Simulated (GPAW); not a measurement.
## Screening of a field by VBr3 monolayer

Aim: the dipole that a field along the normal induces in VBr3 monolayer.

Main program and level: GPAW 26.7.0; GPAW, PAW setups; layer in a repeated cell with vacuum, relaxation of atoms and in-plane cell, in the first sound run; inputs show where later runs differ.

## Step 1: Set-up

The cell holds 8 atoms: 6 Br and 2 V. Cell: a = 6.757 Å, b = 6.757 Å, c = 21.081 Å, α = 90.0°, β = 90.0°, γ = 120.0°. Vacuum lies along c.

## Step 2: Relaxing the atoms

The atoms are relaxed first, since the surface dipole, and with it the work function, follows the positions of the outer layers.

run.py

```python
import json
import numpy as np
from ase import Atoms
from ase.filters import FrechetCellFilter
from ase.optimize import BFGS
from gpaw import GPAW, PW

slab = Atoms(
    ['Br', 'Br', 'Br', 'V', 'V', 'Br', 'Br', 'Br'],
    positions=[
        [4.32464, 0.00000, 9.00000],
        [-2.16232, 3.74525, 9.00000],
        [1.21630, 2.10670, 9.00000],
        [-0.00000, 3.90130, 10.54065],
        [3.37863, 1.95065, 10.54065],
        [2.43261, 0.00000, 12.08131],
        [-1.21630, 2.10670, 12.08131],
        [2.16232, 3.74525, 12.08131]],
    cell=[[6.75725, 0.0, 0.0], [-3.37862, 5.85195, 0.0], [0.0, 0.0, 21.0813]],
    pbc=[True, True, True],
    magmoms=[0.0, 0.0, 0.0, 1.0, 1.0, 0.0, 0.0, 0.0])

slab.calc = GPAW(mode=PW(600), xc='PBE', kpts={'size': (6, 6, 1), 'gamma': True},
                 occupations={'name': 'fermi-dirac', 'width': 0.05}, nbands='160%',
                 convergence={'density': 1e-05}, maxiter=200,
                 symmetry={'tolerance': 1e-3}, txt='slab.txt')
result = {}
# The in-plane cell is free; stress needs a cell that repeats along all three vectors
path = []
opt = BFGS(FrechetCellFilter(slab, mask=[1, 1, 0, 0, 0, 1]), maxstep=0.2)
opt.attach(lambda: path.append((slab.get_potential_energy(), slab.positions.tolist(), slab.get_forces().tolist())))
result['relaxed'] = bool(opt.run(fmax=0.02, steps=45))
result['path'] = path
result['cell'] = slab.cell.tolist()
print('in-plane lattice', slab.cell.cellpar().round(4)[[0, 1, 5]])
energy = slab.get_potential_energy()
fermi = slab.calc.get_fermi_level()
v = slab.calc.get_electrostatic_potential().mean((0, 1)) - fermi
n = slab.calc.get_pseudo_density().mean((0, 1))
L = slab.cell[2, 2]
z = np.arange(len(v)) * L / len(v)
low, high = slab.positions[:, 2].min(), slab.positions[:, 2].max()
below, above = np.interp([low - 6.8, high + 6.8], z, v)
slopes = [np.interp(x, z, np.gradient(v, z)) for x in (low - 6.8, high + 6.8)]
eps = np.array([[slab.calc.get_eigenvalues(k, s) for k in range(len(slab.calc.get_ibz_k_points()))]
                for s in range(slab.calc.get_number_of_spins())]) - fermi
top, bottom = eps[eps < 0].max(), eps[eps > 0].min()
dipole = slab.get_dipole_moment()[2]
print(f'energy {energy:.4f} eV, Fermi level {fermi:.4f} eV, dipole {dipole:.5f} e A')
print(f'potential 6.8 A off the faces, from the Fermi level: lower {below:.4f} eV, upper {above:.4f} eV')
print(f'slope of the potential there: lower {slopes[0]:.5f}, upper {slopes[1]:.5f} eV/A')
print(f'nearest levels on the mesh: {top:.4f} and {bottom:.4f} eV')
print('magnetic moment', round(slab.get_magnetic_moment(), 3))
result.update(energy=energy, fermi=fermi, dipole=dipole, below=below, above=above, slopes=slopes, edges=[top, bottom],
              z=z.tolist(), v=v.tolist(), n=n.tolist(), positions=slab.positions.tolist(),
              forces=slab.get_forces(apply_constraint=False).tolist(), moments=slab.get_magnetic_moments().tolist())
json.dump(result, open('result.json', 'w'))
```

Launch:

```console
OMP_NUM_THREADS=1 OPENBLAS_NUM_THREADS=1 python run.py
```

What it wrote:

```text
Step          Energy          fmax
BFGS:    0      -33.533327        0.907187
BFGS:    1      -33.620004        0.827207
BFGS:    2      -33.970461        0.326915
BFGS:    3      -33.998147        0.150040
BFGS:    4      -33.999946        0.113587
BFGS:    5      -34.001507        0.087730
BFGS:    6      -34.005566        0.101679
BFGS:    7      -34.010192        0.090456
BFGS:    8      -34.013126        0.045243
BFGS:    9      -34.013766        0.014176
in-plane lattice [  6.6091   6.6091 120.    ]
energy -33.9843 eV, Fermi level -3.2672 eV, dipole 0.00016 e A
potential 6.8 A off the faces, from the Fermi level: lower 5.6177 eV, upper 5.6175 eV
slope of the potential there: lower 0.00007, upper 0.00004 eV/A
nearest levels on the mesh: -0.0492 and 0.0117 eV
magnetic moment 4.0
```

It took 75 min on 1 thread of Intel Xeon Platinum 8259CL at 2.50GHz (Skylake/Cascade Lake), shared host; peak memory 1.5 GiB.

Numbers from this step:

| Item | Value |
| --- | --- |
| dipole along the normal | 1.59e-4 e·Å |
| levels nearest the Fermi level on the mesh | -0.04919, 0.01168 eV from the Fermi level |
| site moments | -0.04512, -0.04512, -0.04512, 1.890, 1.890, -0.04512, -0.04512, -0.04512 μB |
| sum of the site moments | 3.509 μB |

The electrostatic potential energy of an electron (without an applied field's), less the Fermi level, planar mean by z:

```tsv
z (Å)	electrostatic potential energy of an electron (without an applied field's), less the Fermi level, planar mean (eV)
0.0	5.62
0.5	5.62
1.0	5.62
1.5	5.62
2.0	5.62
2.5	5.62
3.0	5.62
3.5	5.62
4.0	5.62
4.5	5.62
5.0	5.62
5.5	5.62
6.0	5.62
6.5	5.61
7.0	5.56
7.5	5.33
8.0	4.17
8.5	-1.09
9.0	-11.1
9.5	-5.65
10.0	-1.67
10.5	-4.37
11.0	-2.01
11.5	-4.22
12.0	-11.5
12.5	-2.72
13.0	3.75
13.5	5.24
14.0	5.54
14.5	5.60
15.0	5.61
15.5	5.62
16.0	5.62
16.5	5.62
17.0	5.62
17.5	5.62
18.0	5.62
18.5	5.62
19.0	5.62
19.5	5.62
20.0	5.62
20.5	5.62
```

The pseudo valence density, planar mean oscillates, so the rows of the table below give means over windows of 1 Å about each position, cut where the curve ends. Its maxima inside the range that stand out by 2 % of the span (Å: e/Å³): 9.5: 0.354, 10.5: 0.827, 11.6: 0.354. Its minima: 9.8: 0.298, 11.2: 0.298.

Table of pseudo valence density, planar mean by z; means over each step:

```tsv
z (Å)	pseudo valence density, planar mean (e/Å³)
5	9.6e-6
6	2.1e-4
7	0.00520
8	0.105
9	0.316
10	0.441
11	0.476
12	0.322
13	0.126
14	0.00670
15	2.8e-4
16	1.2e-5
```

Site moment by atom:

```tsv
atom	site moment (μB)
Br1	-0.05
Br2	-0.05
Br3	-0.05
V4	1.89
V5	1.89
Br6	-0.05
Br7	-0.05
Br8	-0.05
```

The relaxation lowered the energy of the cell by 0.498 eV (energies extrapolated to zero smearing; the optimiser's log prints free energies). The largest force left on a free atom is 0.014 eV/Å.

## Step 3: Plane waves, PBE

With the geometry fixed, the planar mean of the potential gives the vacuum level on each side.

This step: GPAW, PAW setups; slab in vacuum (GPAW 26.7.0).

The cell differs from the one that the last finished run ended in (c 21.081 → 20.929 Å).

run.py

```python
import json
import numpy as np
from ase import Atoms
from gpaw import GPAW, PW

slab = Atoms(
    ['Br', 'Br', 'Br', 'V', 'V', 'Br', 'Br', 'Br'],
    positions=[
        [4.14024, 0.00000, 9.00000],
        [-2.07012, 3.58556, 9.00000],
        [1.23444, 2.13813, 9.00000],
        [0.00000, 3.81579, 10.46471],
        [3.30458, 1.90789, 10.46471],
        [2.46890, 0.00000, 11.92943],
        [-1.23444, 2.13813, 11.92943],
        [2.07012, 3.58556, 11.92943]],
    cell=[[6.60914, 0.0, 0.0], [-3.30457, 5.72368, 0.0], [0.0, 0.0, 20.9294]],
    pbc=[True, True, False],
    magmoms=[0.0, 0.0, 0.0, 1.0, 1.0, 0.0, 0.0, 0.0])

slab.calc = GPAW(mode=PW(400), xc='PBE', kpts={'size': (6, 6, 1), 'gamma': True},
                 occupations={'name': 'fermi-dirac', 'width': 0.05}, nbands='160%',
                 convergence={'density': 1e-05}, maxiter=200,
                 poissonsolver={'dipolelayer': 'xy'},
                 symmetry={'tolerance': 1e-3}, txt='slab.txt')
result = {}
energy = slab.get_potential_energy()
fermi = slab.calc.get_fermi_level()
v = slab.calc.get_electrostatic_potential().mean((0, 1)) - fermi
n = slab.calc.get_pseudo_density().mean((0, 1))
L = slab.cell[2, 2]
z = np.arange(len(v)) * L / len(v)
low, high = slab.positions[:, 2].min(), slab.positions[:, 2].max()
below, above = np.interp([low - 6.8, high + 6.8], z, v)
slopes = [np.interp(x, z, np.gradient(v, z)) for x in (low - 6.8, high + 6.8)]
eps = np.array([[slab.calc.get_eigenvalues(k, s) for k in range(len(slab.calc.get_ibz_k_points()))]
                for s in range(slab.calc.get_number_of_spins())]) - fermi
top, bottom = eps[eps < 0].max(), eps[eps > 0].min()
dipole = slab.get_dipole_moment()[2]
print(f'energy {energy:.4f} eV, Fermi level {fermi:.4f} eV, dipole {dipole:.5f} e A')
print(f'potential 6.8 A off the faces, from the Fermi level: lower {below:.4f} eV, upper {above:.4f} eV')
print(f'slope of the potential there: lower {slopes[0]:.5f}, upper {slopes[1]:.5f} eV/A')
print(f'nearest levels on the mesh: {top:.4f} and {bottom:.4f} eV')
print('magnetic moment', round(slab.get_magnetic_moment(), 3))
result.update(energy=energy, fermi=fermi, dipole=dipole, below=below, above=above, slopes=slopes, edges=[top, bottom],
              z=z.tolist(), v=v.tolist(), n=n.tolist(), positions=slab.positions.tolist(),
              forces=slab.get_forces(apply_constraint=False).tolist(), moments=slab.get_magnetic_moments().tolist())
json.dump(result, open('result.json', 'w'))
```

What it wrote:

```text
energy -33.9296 eV, Fermi level -3.2482 eV, dipole 0.00073 e A
potential 6.8 A off the faces, from the Fermi level: lower 5.6177 eV, upper 5.6138 eV
slope of the potential there: lower 0.00001, upper -0.00001 eV/A
nearest levels on the mesh: -0.0491 and 0.0116 eV
magnetic moment 4.0
```

Run time: 4.9 min. Hardware: 1 thread; peak memory 0.63 GiB.

This step gave:

```
dipole along the normal                    : 7.25e-4 e·Å
levels nearest the Fermi level on the mesh : -0.04914, 0.01155 eV from the Fermi level
upper work function                        : 5.614 eV
lower work function                        : 5.618 eV
site moments                               : -0.04509, -0.04509, -0.04509, 1.888, 1.888, -0.04509, -0.04509, -0.04509 μB
sum of the site moments                    : 3.506 μB
```

Electrostatic potential energy of an electron (without an applied field's), less the Fermi level, planar mean against z:

```tsv
z (Å)	electrostatic potential energy of an electron (without an applied field's), less the Fermi level, planar mean (eV)
0.0	5.62
0.5	5.62
1.0	5.62
1.5	5.62
2.0	5.62
2.5	5.62
3.0	5.62
3.5	5.62
4.0	5.62
4.5	5.62
5.0	5.62
5.5	5.62
6.0	5.61
6.5	5.60
7.0	5.54
7.5	5.24
8.0	3.78
8.5	-2.62
9.0	-11.5
9.5	-4.31
10.0	-2.00
10.5	-4.37
11.0	-1.67
11.5	-5.58
12.0	-11.1
12.5	-1.18
13.0	4.13
13.5	5.31
14.0	5.55
14.5	5.60
15.0	5.61
15.5	5.61
16.0	5.61
16.5	5.61
17.0	5.61
17.5	5.61
18.0	5.61
18.5	5.61
19.0	5.61
19.5	5.61
20.0	5.61
20.5	5.61
```

The pseudo valence density, planar mean by z:

```tsv
z (Å)	pseudo valence density, planar mean (e/Å³)
0.00	0
0.64	0
1.07	0
1.71	0
2.14	0
2.78	0
3.42	0
3.84	8.4e-7
4.48	1.1e-6
5.13	1.2e-5
5.55	4.4e-5
6.19	3.2e-4
6.62	0.00125
7.26	0.00972
7.90	0.0750
8.33	0.228
8.97	0.304
9.61	0.325
10.04	0.390
10.68	0.655
11.11	0.296
11.75	0.331
12.39	0.303
12.81	0.139
13.45	0.0194
14.10	0.00247
14.52	6.4e-4
15.16	8.4e-5
15.59	2.2e-5
16.23	3.7e-6
16.87	0
17.30	0
17.94	0
18.58	0
19.01	0
19.65	0
20.08	0
20.72	0
```

The potential is flat to 1.3e-5 eV/Å where it is read, so the vacuum is wide enough.

## Step 4: In a field

A uniform field along the normal polarises the slab; the atoms stay fixed, so this is the electronic response alone.

Changes to run.py since step 3:

```diff
@@ -4,2 +4,3 @@
 from gpaw import GPAW, PW
+from gpaw.external import ConstantElectricField
 
@@ -24,2 +25,3 @@
                  poissonsolver={'dipolelayer': 'xy'},
+                 external=ConstantElectricField(-0.2, [0, 0, 1]),
                  symmetry={'tolerance': 1e-3}, txt='slab.txt')
```

What it wrote:

```text
energy -33.9489 eV, Fermi level -3.2492 eV, dipole -0.19282 e A
potential 6.8 A off the faces, from the Fermi level: lower 5.1562 eV, upper 6.0785 eV
slope of the potential there: lower 0.00002, upper -0.00001 eV/A
nearest levels on the mesh: -0.0490 and 0.0113 eV
magnetic moment 4.0
```

It took 14 min on 1 thread; peak memory 1 GiB.

This step gave:

| Quantity | Value |
| --- | --- |
| dipole along the normal | -0.1928 e·Å |
| levels nearest the Fermi level on the mesh | -0.04899, 0.01129 eV from the Fermi level |
| site moments | -0.04727, -0.04733, -0.04733, 1.888, 1.888, -0.04291, -0.04296, -0.04296 μB |
| potential below the slab, the applied field's own ramp left out | 5.156 eV from the Fermi level |
| potential above the slab, the applied field's own ramp left out | 6.079 eV from the Fermi level |

Table of electrostatic potential energy of an electron (without an applied field's), less the Fermi level, planar mean by z:

```tsv
z (Å)	electrostatic potential energy of an electron (without an applied field's), less the Fermi level, planar mean (eV)
0.0	5.62
0.5	5.16
1.0	5.16
1.5	5.16
2.0	5.16
2.5	5.16
3.0	5.16
3.5	5.16
4.0	5.16
4.5	5.16
5.0	5.16
5.5	5.16
6.0	5.15
6.5	5.14
7.0	5.09
7.5	4.80
8.0	3.37
8.5	-2.97
9.0	-11.7
9.5	-4.48
10.0	-2.08
10.5	-4.36
11.0	-1.58
11.5	-5.39
12.0	-10.8
12.5	-0.822
13.0	4.55
13.5	5.76
14.0	6.01
14.5	6.06
15.0	6.08
15.5	6.08
16.0	6.08
16.5	6.08
17.0	6.08
17.5	6.08
18.0	6.08
18.5	6.08
19.0	6.08
19.5	6.08
20.0	6.08
20.5	6.08
```

Force by atom:

```tsv
atom	x (eV/Å)	y (eV/Å)	z (eV/Å)	size
Br1	-0.0043	0.0000	0.0254	0.0258
Br2	0.0017	-0.0034	0.0261	0.0263
Br3	0.0018	0.0034	0.0261	0.0264
V4	0.0000	-0.0001	-0.0967	0.0967
V5	-0.0001	0.0001	-0.0967	0.0967
Br6	-0.0291	0.0000	0.0390	0.0487
Br7	0.0150	-0.0256	0.0385	0.0486
Br8	0.0151	0.0255	0.0384	0.0485
```

The dipole is now -0.193 e Å, against 7.3e-4 in the run without a field.

## Step 5: Field on

Changes to run.py since step 4:

```diff
@@ -25,3 +25,3 @@
                  poissonsolver={'dipolelayer': 'xy'},
-                 external=ConstantElectricField(-0.2, [0, 0, 1]),
+                 external=ConstantElectricField(-0.1, [0, 0, 1]),
                  symmetry={'tolerance': 1e-3}, txt='slab.txt')
```

What it wrote:

```text
energy -33.9345 eV, Fermi level -3.2484 eV, dipole -0.09640 e A
potential 6.8 A off the faces, from the Fermi level: lower 5.3856 eV, upper 5.8467 eV
slope of the potential there: lower 0.00001, upper -0.00001 eV/A
nearest levels on the mesh: -0.0491 and 0.0113 eV
magnetic moment 4.0
```

Run time: 14 min. Hardware: 1 thread; peak memory 1 GiB.

Numbers from this step:

- dipole along the normal: -0.09640 e·Å
- levels nearest the Fermi level on the mesh: -0.04908, 0.01126 eV from the Fermi level
- site moments: -0.04615, -0.04621, -0.04621, 1.888, 1.888, -0.04397, -0.04403, -0.04403 μB
- potential below the slab, the applied field's own ramp left out: 5.386 eV from the Fermi level
- potential above the slab, the applied field's own ramp left out: 5.847 eV from the Fermi level

The electrostatic potential energy of an electron (without an applied field's), less the Fermi level, planar mean by z:

z (Å), electrostatic potential energy of an electron (without an applied field's), less the Fermi level, planar mean (eV) and a bar from the least value:
```
      0.0        5.6 ##############################
      0.5        5.4 #############################
      1.0        5.4 #############################
      1.5        5.4 #############################
      2.0        5.4 #############################
      2.5        5.4 #############################
      3.0        5.4 #############################
      3.5        5.4 #############################
      4.0        5.4 #############################
      4.5        5.4 #############################
      5.0        5.4 #############################
      5.5        5.4 #############################
      6.0        5.4 #############################
      6.5        5.4 #############################
      7.0        5.3 #############################
      7.5        5.0 #############################
      8.0        3.6 ##########################
      8.5       -2.8 ###############
      9.0      -11.6 
      9.5       -4.4 ############
     10.0       -2.0 ################
     10.5       -4.4 ############
     11.0       -1.6 #################
     11.5       -5.5 ###########
     12.0      -11.0 #
     12.5       -1.0 ##################
     13.0        4.3 ###########################
     13.5        5.5 #############################
     14.0        5.8 ##############################
     14.5        5.8 ##############################
     15.0        5.8 ##############################
     15.5        5.8 ##############################
     16.0        5.8 ##############################
     16.5        5.8 ##############################
     17.0        5.8 ##############################
     17.5        5.8 ##############################
     18.0        5.8 ##############################
     18.5        5.8 ##############################
     19.0        5.8 ##############################
     19.5        5.8 ##############################
     20.0        5.8 ##############################
     20.5        5.8 ##############################
```

The dipole is now -0.0964 e Å, against 7.3e-4 in the run without a field.

## Step 6: Field on

Changes to run.py since step 5:

```diff
@@ -25,3 +25,3 @@
                  poissonsolver={'dipolelayer': 'xy'},
-                 external=ConstantElectricField(-0.1, [0, 0, 1]),
+                 external=ConstantElectricField(-0.05, [0, 0, 1]),
                  symmetry={'tolerance': 1e-3}, txt='slab.txt')
```

What it wrote:

```text
energy -33.9309 eV, Fermi level -3.2482 eV, dipole -0.04820 e A
potential 6.8 A off the faces, from the Fermi level: lower 5.5006 eV, upper 5.7311 eV
slope of the potential there: lower 0.00001, upper -0.00001 eV/A
nearest levels on the mesh: -0.0491 and 0.0112 eV
magnetic moment 4.0
```

The job ended after 14 min (1 thread; peak memory 1 GiB).

Electrostatic potential energy of an electron (without an applied field's), less the Fermi level, planar mean against z:

```tsv
z (Å)	electrostatic potential energy of an electron (without an applied field's), less the Fermi level, planar mean (eV)
0.0	5.62
0.5	5.50
1.0	5.50
1.5	5.50
2.0	5.50
2.5	5.50
3.0	5.50
3.5	5.50
4.0	5.50
4.5	5.50
5.0	5.50
5.5	5.50
6.0	5.50
6.5	5.49
7.0	5.43
7.5	5.13
8.0	3.67
8.5	-2.71
9.0	-11.5
9.5	-4.35
10.0	-2.02
10.5	-4.36
11.0	-1.65
11.5	-5.53
12.0	-11.0
12.5	-1.09
13.0	4.24
13.5	5.43
14.0	5.67
14.5	5.72
15.0	5.73
15.5	5.73
16.0	5.73
16.5	5.73
17.0	5.73
17.5	5.73
18.0	5.73
18.5	5.73
19.0	5.73
19.5	5.73
20.0	5.73
20.5	5.73
```

## Step 7: In a field

Changes to run.py since step 6:

```diff
@@ -25,3 +25,3 @@
                  poissonsolver={'dipolelayer': 'xy'},
-                 external=ConstantElectricField(-0.05, [0, 0, 1]),
+                 external=ConstantElectricField(0.05, [0, 0, 1]),
                  symmetry={'tolerance': 1e-3}, txt='slab.txt')
```

What it wrote:

```text
energy -33.9309 eV, Fermi level -3.2482 eV, dipole 0.04819 e A
potential 6.8 A off the faces, from the Fermi level: lower 5.7311 eV, upper 5.5006 eV
slope of the potential there: lower 0.00001, upper -0.00001 eV/A
nearest levels on the mesh: -0.0491 and 0.0113 eV
magnetic moment 4.0
```

The job ended after 14 min (1 thread; peak memory 1 GiB).

The electrostatic potential energy of an electron (without an applied field's), less the Fermi level, planar mean by z:

```tsv
z (Å)	electrostatic potential energy of an electron (without an applied field's), less the Fermi level, planar mean (eV)
0.0	5.62
0.5	5.73
1.0	5.73
1.5	5.73
2.0	5.73
2.5	5.73
3.0	5.73
3.5	5.73
4.0	5.73
4.5	5.73
5.0	5.73
5.5	5.73
6.0	5.73
6.5	5.71
7.0	5.65
7.5	5.35
8.0	3.88
8.5	-2.54
9.0	-11.4
9.5	-4.27
10.0	-1.98
10.5	-4.37
11.0	-1.69
11.5	-5.62
12.0	-11.2
12.5	-1.27
13.0	4.03
13.5	5.21
14.0	5.44
14.5	5.49
15.0	5.50
15.5	5.50
16.0	5.50
16.5	5.50
17.0	5.50
17.5	5.50
18.0	5.50
18.5	5.50
19.0	5.50
19.5	5.50
20.0	5.50
20.5	5.50
```

## Step 8: In a field

Changes to run.py since step 7:

```diff
@@ -25,3 +25,3 @@
                  poissonsolver={'dipolelayer': 'xy'},
-                 external=ConstantElectricField(0.05, [0, 0, 1]),
+                 external=ConstantElectricField(0.1, [0, 0, 1]),
                  symmetry={'tolerance': 1e-3}, txt='slab.txt')
```

What it wrote:

```text
energy -33.9345 eV, Fermi level -3.2484 eV, dipole 0.09639 e A
potential 6.8 A off the faces, from the Fermi level: lower 5.8467 eV, upper 5.3856 eV
slope of the potential there: lower 0.00001, upper -0.00001 eV/A
nearest levels on the mesh: -0.0491 and 0.0113 eV
magnetic moment 4.0
```

Elapsed: 14 min, on 1 thread; peak memory 1 GiB.

The dipole is now 0.0964 e Å, against 7.3e-4 in the run without a field.

(Part 1 of 2 ends here.)

[Logs are printed without paths, hosts, clocks, repeated set-up lines and the standing remarks that a program may print on its own settings, such as how far it seeks lower states.]

[Hosts, paths, dates, database ids (printed as entryN), source tags and the programs' standing remarks are cut or masked in the printed files.]
